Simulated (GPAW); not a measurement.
## Core-hole calculation of the S K edge in zinc-blende (ZnS)₁₋ₓ(CdS)ₓ at x = 0.875

What does the S K edge look like in zinc-blende (ZnS)₁₋ₓ(CdS)ₓ at x = 0.875?

Calculated with GPAW 26.7.0; X-ray absorption from dipole matrix elements to empty bands, plane-wave PAW LDA.

## Step 1: The structure

The cell holds 16 atoms: 7 Cd, 8 S and 1 Zn. Cell: a = 8.158 Å, b = 8.158 Å, c = 8.158 Å, α = 60.0°, β = 60.0°, γ = 60.0°. 16-atom zinc-blende cell, 7 of 8 Zn sites taken by Cd at random, lattice constants typed for the ends and interpolated (Vegard).

## Step 2: Relaxation

The cell was built by hand, so its atoms are relaxed first: near-edge features follow bond lengths closely.

relax.py reads:

```python
import numpy as np
from ase import Atoms
from ase.parallel import parprint, paropen
from gpaw import GPAW, PW, FermiDirac, Mixer, MixerDif, setup_paths
from ase.optimize import BFGS

atoms = Atoms('CdSCdSCdSZnSCdSCdSCdSCdS',
    cell=[[0, 5.76875, 5.76875],
     [5.76875, 0, 5.76875],
     [5.76875, 5.76875, 0]],
    scaled_positions=[[0.999222, 0.999141, 0.997811],
     [0.122726, 0.124209, 0.125304],
     [0.999201, 0.999121, 0.499455],
     [0.123612, 0.121997, 0.626192],
     [0.000821, 0.499454, 0.999078],
     [0.127293, 0.628929, 0.127634],
     [0.003808, 0.500466, 0.498641],
     [0.126366, 0.626205, 0.624392],
     [0.500411, 0.002836, 0.999931],
     [0.62628, 0.123914, 0.124855],
     [0.499233, 0.005053, 0.501693],
     [0.625404, 0.122977, 0.62309],
     [0.502786, 0.500895, 0.001852],
     [0.624358, 0.621617, 0.1243],
     [0.503081, 0.49855, 0.501571],
     [0.628736, 0.623587, 0.624846]],
    pbc=True)
atoms.calc = GPAW(legacy_gpaw=True, mode=PW(400, force_complex_dtype=True), xc='LDA', setups={},
    kpts={'size': (3, 3, 3), 'gamma': True}, occupations=FermiDirac(0.08),
    charge=0, mixer=Mixer(0.1, 5, 50), maxiter=150,
    convergence={'density': 0.0001, 'eigenstates': 1e-6}, txt='relax.txt')
steps = []
opt = BFGS(atoms, logfile='-')
opt.attach(lambda: steps.append([atoms.get_potential_energy(), float(np.linalg.norm(atoms.get_forces(), axis=1).max())]))
done = opt.run(fmax=0.05, steps=30)
out = dict(done=bool(done), steps=steps, frac=atoms.get_scaled_positions().tolist())
import json
with paropen('out.json', 'w') as f:
    json.dump(out, f)
```

Launch:

```console
$ OMP_NUM_THREADS=1 mpirun -n 4 gpaw python relax.py
```

Numbers of over 12 decimals in the logs are rounded to 6 here.

Log:

```text
Input parameters:
  convergence: {density: 0.0001,
                eigenstates: 1e-06}
  kpts: {gamma: True,
         size: (3, 3, 3)}
  maxiter: 150
  mixer: {backend: pulay,
          beta: 0.1,
          method: separate,
          nmaxold: 5,
          weight: 50}
  mode: {ecut: 400.0,
         force_complex_dtype: True,
         name: pw}
  occupations: {fixmagmom: False,
                name: fermi-dirac,
[...]
Forces in eV/Ang:
[...]
14 Cd    0.02119   -0.00645   -0.00019
 15 S    -0.01372   -0.00893   -0.00501
Step     Time          Energy          fmax
BFGS:    0 03:01:12      -60.184969        1.095690
BFGS:    1 03:01:52      -60.251916        0.990432
BFGS:    2 03:02:53      -60.485877        0.190483
BFGS:    3 03:03:22      -60.488344        0.160792
BFGS:    4 03:04:08      -60.495474        0.051704
BFGS:    5 03:04:32      -60.496177        0.036100
[key lines of the parts left out:]
Converged after 4 iterations.
Dipole moment: (-18.608293, -22.541369, -22.529826) |e|*Ang
Free energy:    -60.496177
Fermi level: 3.94631
```

The job ended after 4.7 min (4 MPI ranks of Arm Neoverse V1, shared host; peak memory 0.37 GiB).

In 5 steps the energy fell by 311 meV (energies extrapolated to zero smearing) and the largest force to 0.036 eV/Å. Atom 4 (S; the text counts from 1, the script from 0) is among those that moved most, by 0.15 Å.

## Step 3: Ground state of the crystal

A plain self-consistent run shows whether there is a gap, which decides the set-up of the core-hole run.

scf.py reads:

```python
import numpy as np
from ase import Atoms
from ase.parallel import parprint, paropen
from gpaw import GPAW, PW, FermiDirac, Mixer, MixerDif, setup_paths
from gpaw.test import gen
setup_paths.insert(0, '.')
gen('S', name='nch1s', xcname='LDA', corehole=(1, 0, 0), write_xml=True)
from gpaw.mpi import world
world.barrier()

atoms = Atoms('CdSCdSCdSZnSCdSCdSCdSCdS',
    cell=[[0, 5.76875, 5.76875],
     [5.76875, 0, 5.76875],
     [5.76875, 5.76875, 0]],
    scaled_positions=[[0.0005228, 0.9990374, 0.9980789],
     [0.1250578, 0.1249583, 0.1237999],
     [0.0010558, 0.9982396, 0.4996004],
     [0.1184581, 0.1436981, 0.6179365],
     [0.0020733, 0.501071, 0.9997193],
     [0.1204965, 0.6185042, 0.1440965],
     [0.0023461, 0.4998781, 0.5000836],
     [0.1209733, 0.6178514, 0.6191179],
     [0.4993838, 0.0002754, 0.0007408],
     [0.624742, 0.1248269, 0.1254976],
     [0.498421, 0.999619, 0.5017966],
     [0.6250505, 0.1245749, 0.6260505],
     [0.5010903, 0.5010094, 0.9987995],
     [0.6259858, 0.6255986, 0.1252311],
     [0.5016858, 0.500616, 0.5014305],
     [0.6461017, 0.6193216, 0.6187309]],
    pbc=True)
atoms.calc = calc = GPAW(legacy_gpaw=True, mode=PW(400, force_complex_dtype=True), xc='LDA', setups={1: 'nch1s'},
    kpts={'size': (3, 3, 3), 'gamma': True}, occupations=FermiDirac(0.05),
    charge=0, mixer=Mixer(0.1, 5, 50), maxiter=150,
    convergence={'density': 0.0001, 'eigenstates': 1e-6}, txt='scf.txt')
energy = atoms.get_potential_energy() + calc.get_reference_energy()
ef = calc.get_fermi_level()
out = dict(energy=energy, fermi=ef, forces=atoms.get_forces().tolist())
parprint(f'all-electron energy {energy:.4f} eV, Fermi level {ef:.4f} eV')
ev = np.array([[calc.get_eigenvalues(k, s) for k in range(len(calc.get_ibz_k_points()))] for s in range(calc.get_number_of_spins())])
out['homo'], out['lumo'], out['counts'] = ev[ev < ef].max(), ev[ev > ef].min(), sorted(set((ev < ef).sum((0, 2)).tolist()))
out['filled'] = (ev[:, 0] < ef).sum(1).tolist()
import json
with paropen('out.json', 'w') as f:
    json.dump(out, f)
```

Launch:

```console
$ OMP_NUM_THREADS=1 mpirun -n 4 gpaw python scf.py
```

Log:

```text
Input parameters:
  convergence: {density: 0.0001,
                eigenstates: 1e-06}
  kpts: {gamma: True,
         size: (3, 3, 3)}
  maxiter: 150
  mixer: {backend: pulay,
          beta: 0.1,
          method: separate,
          nmaxold: 5,
          weight: 50}
  mode: {ecut: 400.0,
         force_complex_dtype: True,
         name: pw}
  occupations: {fixmagmom: False,
                name: fermi-dirac,
                width: 0.05}
  setups: {1: nch1s}

Initialize ...

[... PAW data sets ...]

Reference energy: -1199636.339814  # eV

Spin-paired calculation

[... convergence settings ...]
Symmetries present (total): 1
  [... symmetry matrices ...]

27 k-points: 3 x 3 x 3 Monkhorst-Pack grid
14 k-points in the irreducible part of the Brillouin zone
       k-points in crystal coordinates                weights
   0:     0.00000000    0.00000000    0.00000000          1/27
   1:     0.00000000    0.00000000    0.33333333          2/27
   2:     0.00000000    0.33333333   -0.33333333          2/27
   3:     0.00000000    0.33333333    0.00000000          2/27
   4:     0.00000000    0.33333333    0.33333333          2/27
   5:     0.33333333   -0.33333333   -0.33333333          2/27
   6:     0.33333333   -0.33333333    0.00000000          2/27
   7:     0.33333333   -0.33333333    0.33333333          2/27
   8:     0.33333333    0.00000000   -0.33333333          2/27
   9:     0.33333333    0.00000000    0.00000000          2/27
          ...
  13:     0.33333333    0.33333333    0.33333333          2/27

Wave functions: Plane wave expansion
  Cutoff energy: 400.000 eV
  Number of coefficients (min, max): 6879, 6975
  Pulay-stress correction: 0.000000 eV/Ang^3 (de/decut=0.000000)
  Using FFTW library
  Wavefunction extrapolation:
    Improved wavefunction reuse through dual PAW basis

Occupation numbers: Fermi-Dirac:
  width: 0.0500  # eV

Eigensolver
   Davidson(niter=2)

Densities:
  Coarse grid: 40*40*40 grid
  Fine grid: 80*80*80 grid
  Total Charge: 0.000000

Density mixing:
  Method: separate
  Backend: pulay
  Linear mixing parameter: 0.1
  old densities: 5
  Width of damping distribution: 1.1
  Damping of long wavelength oscillations: 50

[... Hamiltonian set-up ...]
Number of atoms: 16
Number of atomic orbitals: 104
Number of bands in calculation: 91
Number of valence electrons: 144
Bands to converge: occupied

... initialized

Initializing position-dependent things.

Density initialized from atomic densities
Creating initial wave functions:
  91 bands from LCAO basis set

                            S  Cd
                                 Cd
                    S
                        Cd            Cd
                     S
                             Cd
            S             S
                               Cd
                  S
        Cd          S Zn

           S

Atomic positions and initial magnetic moments

Positions:
   0 Cd    11.520865    5.760684    5.766213    ( 0.0000,  0.0000,  0.0000)
   1 S      1.435024    1.435598    1.442280    ( 0.0000,  0.0000,  0.0000)
   2 Cd     8.640664    2.888160    5.764685    ( 0.0000,  0.0000,  0.0000)
   3 S      4.393680    4.248076    1.512314    ( 0.0000,  0.0000,  0.0000)
   4 Cd     8.657684    5.779091    2.902514    ( 0.0000,  0.0000,  0.0000)
   5 S      4.399253    1.526371    4.263110    ( 0.0000,  0.0000,  0.0000)
   6 Zn     5.768529    2.898391    2.897206    ( 0.0000,  0.0000,  0.0000)
[...]
13 S      4.331349    4.333582    7.220078    ( 0.0000,  0.0000,  0.0000)
  14 Cd     5.780556    5.786727    5.782029    ( 0.0000,  0.0000,  0.0000)
  15 S      7.142015    7.296503    7.299911    ( 0.0000,  0.0000,  0.0000)

Unit cell:
           periodic     x           y           z      points  spacing
  1. axis:    yes    0.000000    5.768750    5.768750    40     0.1665
  2. axis:    yes    5.768750    0.000000    5.768750    40     0.1665
  3. axis:    yes    5.768750    5.768750    0.000000    40     0.1665

  Lengths:   8.158244   8.158244   8.158244
  Angles:   60.000000  60.000000  60.000000

Effective grid spacing dv^(1/3) = 0.1817

iter:   1   -64.042277
iter:   2   -62.709945   -1.09  -1.16
iter:   3   -60.638059   -1.30  -1.24
iter:   4   -60.626605   -2.61  -1.60
iter:   5   -61.148791   -1.79  -1.62
iter:   6   -60.514816   -2.16  -1.83
iter:   7   -60.497861   -2.68  -2.58
iter:   8   -60.496396c  -4.32  -2.90
iter:   9   -60.496863c  -4.24  -3.27
iter:  10   -60.496185c  -4.76  -3.27
iter:  11   -60.496193c  -6.13c -3.79
iter:  12   -60.496103c  -5.74  -3.95
iter:  13   -60.496087c  -5.95  -4.04c
iter:  14   -60.496091c  -6.61c -4.39c

Converged after 14 iterations.

Dipole moment: (-18.607283, -22.540813, -22.528722) |e|*Ang

Energy contributions relative to reference atoms: (reference = -1199636.339814)

Kinetic:       +115.119918
Potential:     -104.154910
External:        +0.000000
XC:             -72.821173
Entropy (-ST):   -0.000014
Local:           +1.360081
SIC:             +0.000000
--------------------------
Free energy:    -60.496098
Extrapolated:   -60.496091

Showing only first 2 kpts
 Kpt  Band  Eigenvalues  Occupancy
  0    70      3.42491    1.99989
  0    71      3.42534    1.99989
  0    72      4.34872    0.00035
  0    73      6.14257    0.00000

  1    70      3.21809    2.00000
  1    71      3.21893    2.00000
  1    72      5.55854    0.00000
  1    73      6.17441    0.00000

Fermi level: 3.91640

Gap: 0.923 eV
Transition (v -> c):
  (s=0, k=0, n=71, [0.00, 0.00, 0.00]) -> (s=0, k=0, n=72, [0.00, 0.00, 0.00])
No difference between direct/indirect transitions

Forces in eV/Ang:
  0 Cd   -0.02779    0.00982   -0.00026
  1 S     0.01739    0.00575   -0.00291
  2 Cd    0.01317    0.03838    0.00745
  3 S     0.00735   -0.00364    0.00834
  4 Cd   -0.00217   -0.00400    0.02379
  5 S     0.00231   -0.00633   -0.00387
  6 Zn   -0.00395   -0.00709   -0.01198
[...]
13 S    -0.00193    0.01475   -0.00454
 14 Cd    0.02529   -0.00631    0.00025
 15 S    -0.01726   -0.00552   -0.01267
Scalar-relativistic atomic LDA calculation for S (Sulfur, Z=16)
Core hole in 1s state (1s occupation: 2.0)
450 radial gridpoints.
|------------------------------------------------|
|------------------------------------------------|
[... the atom generator's iteration count ...]

Energy contributions:
-------------------------
Kinetic:     +398.923399
XC:           -24.210329
Potential:   -772.509196
-------------------------
Total:       -397.796126

state      eigenvalue         ekin         rmax
-----------------------------------------------
1s^2.0 :   -88.078630   121.519046        0.063
2s^2.0 :    -7.745453    18.438857        0.389
2p^6.0 :    -5.751715    17.606302        0.325
3s^2.0 :    -0.634959     2.788351        1.406
3p^4.0 :    -0.261139     1.948270        1.598
-----------------------------------------------
(units: Bohr and Hartree)

Generating PAW setup
Kinetic energy of the core from tauc = 386.637961
Cutoffs:
rc(s)=1.840
rc(p)=1.850
rc(d)=1.700
rc(vbar)=1.720
rc(comp)=1.430
rc(nct)=1.850

Kinetic energy of the core states: 385.553617
Charge: 0.0
Core electrons: 10.0
Valence electrons: 6.0
Pseudo-core charge: 0.059824
Shape function alpha=4.890
Pseudo-electron charge 6.430847
state    eigenvalue         norm
--------------------------------
3s(2) :    -0.634959     1.191395
*s    :     0.365041
3p(4) :    -0.261139     0.997058
*p    :     0.738861
*d    :     0.000000
--------------------------------

Diagonalizing with gridspacing h=0.050

state   all-electron     PAW
-------------------------------
3s:      -0.634959    -0.635587
3p:      -0.261139    -0.261554
*d:                    0.043150
*f:                    0.074695
-------------------------------
all-electron energy -1199696.8359 eV, Fermi level 3.9164 eV
```

Wall time 87 s (4 MPI ranks); peak memory 0.38 GiB; 5.8 min of CPU time.

The mesh shows a gap of 0.92 eV. The excited electron is kept all the same, so that all members of the series, with or without a gap, are treated alike.

## Step 4: Reference energy of the cell

The photon energy needs a difference of total energies, so the cell and mesh of the coming hole run are first run without a hole.

scf.py: that of step 3 with these lines changed.

```diff
@@ -32,3 +32,3 @@
 atoms.calc = calc = GPAW(legacy_gpaw=True, mode=PW(400, force_complex_dtype=True), xc='LDA', setups={1: 'nch1s'},
-    kpts={'size': (3, 3, 3), 'gamma': True}, occupations=FermiDirac(0.05),
+    kpts={'size': (3, 3, 3), 'gamma': True}, occupations=FermiDirac(0.02),
     charge=0, mixer=Mixer(0.1, 5, 50), maxiter=150,
```

Log:

```text
Input parameters:
  convergence: {density: 0.0001,
                eigenstates: 1e-06}
  kpts: {gamma: True,
         size: (3, 3, 3)}
  maxiter: 150
  mixer: {backend: pulay,
          beta: 0.1,
          method: separate,
          nmaxold: 5,
          weight: 50}
  mode: {ecut: 400.0,
         force_complex_dtype: True,
         name: pw}
  occupations: {fixmagmom: False,
                name: fermi-dirac,
[...]
3s(2) :    -0.634959     1.191395
*s    :     0.365041
3p(4) :    -0.261139     0.997058
*p    :     0.738861
*d    :     0.000000
--------------------------------

Diagonalizing with gridspacing h=0.050

state   all-electron     PAW
-------------------------------
3s:      -0.634959    -0.635587
3p:      -0.261139    -0.261554
*d:                    0.043150
*f:                    0.074695
-------------------------------
all-electron energy -1199696.8359 eV, Fermi level 3.8790 eV
[key lines of the parts left out:]
Converged after 14 iterations.
Dipole moment: (-18.607276, -22.540807, -22.528717) |e|*Ang
Free energy:    -60.496096
Fermi level: 3.87897
```

Elapsed: 87 s, on 4 MPI ranks; peak memory 0.38 GiB; 5.8 min of CPU time.

Reference energy: -1199696.836 eV with the cores included.

[end of part 1 of 2]

[Banner, clock and machine lines of the logs are left out without a mark of their own.]

[Logs are printed without paths, hosts, clocks, repeated set-up lines and the standing remarks that a program may print on its own settings, such as how far it seeks lower states.]

[Hosts, paths, dates, database ids (printed as entryN), source tags and the programs' standing remarks are cut or masked in the printed files.]

[Lists of maxima count a maximum above −3 eV only where it reaches 4 % of the highest in the window and stands out from its surroundings by 2 % of it (1.5 % where it reaches 55 %); shoulders and weaker maxima are passed over, and of the rest the first, up to two pre-edge ones and the few strongest are named.]
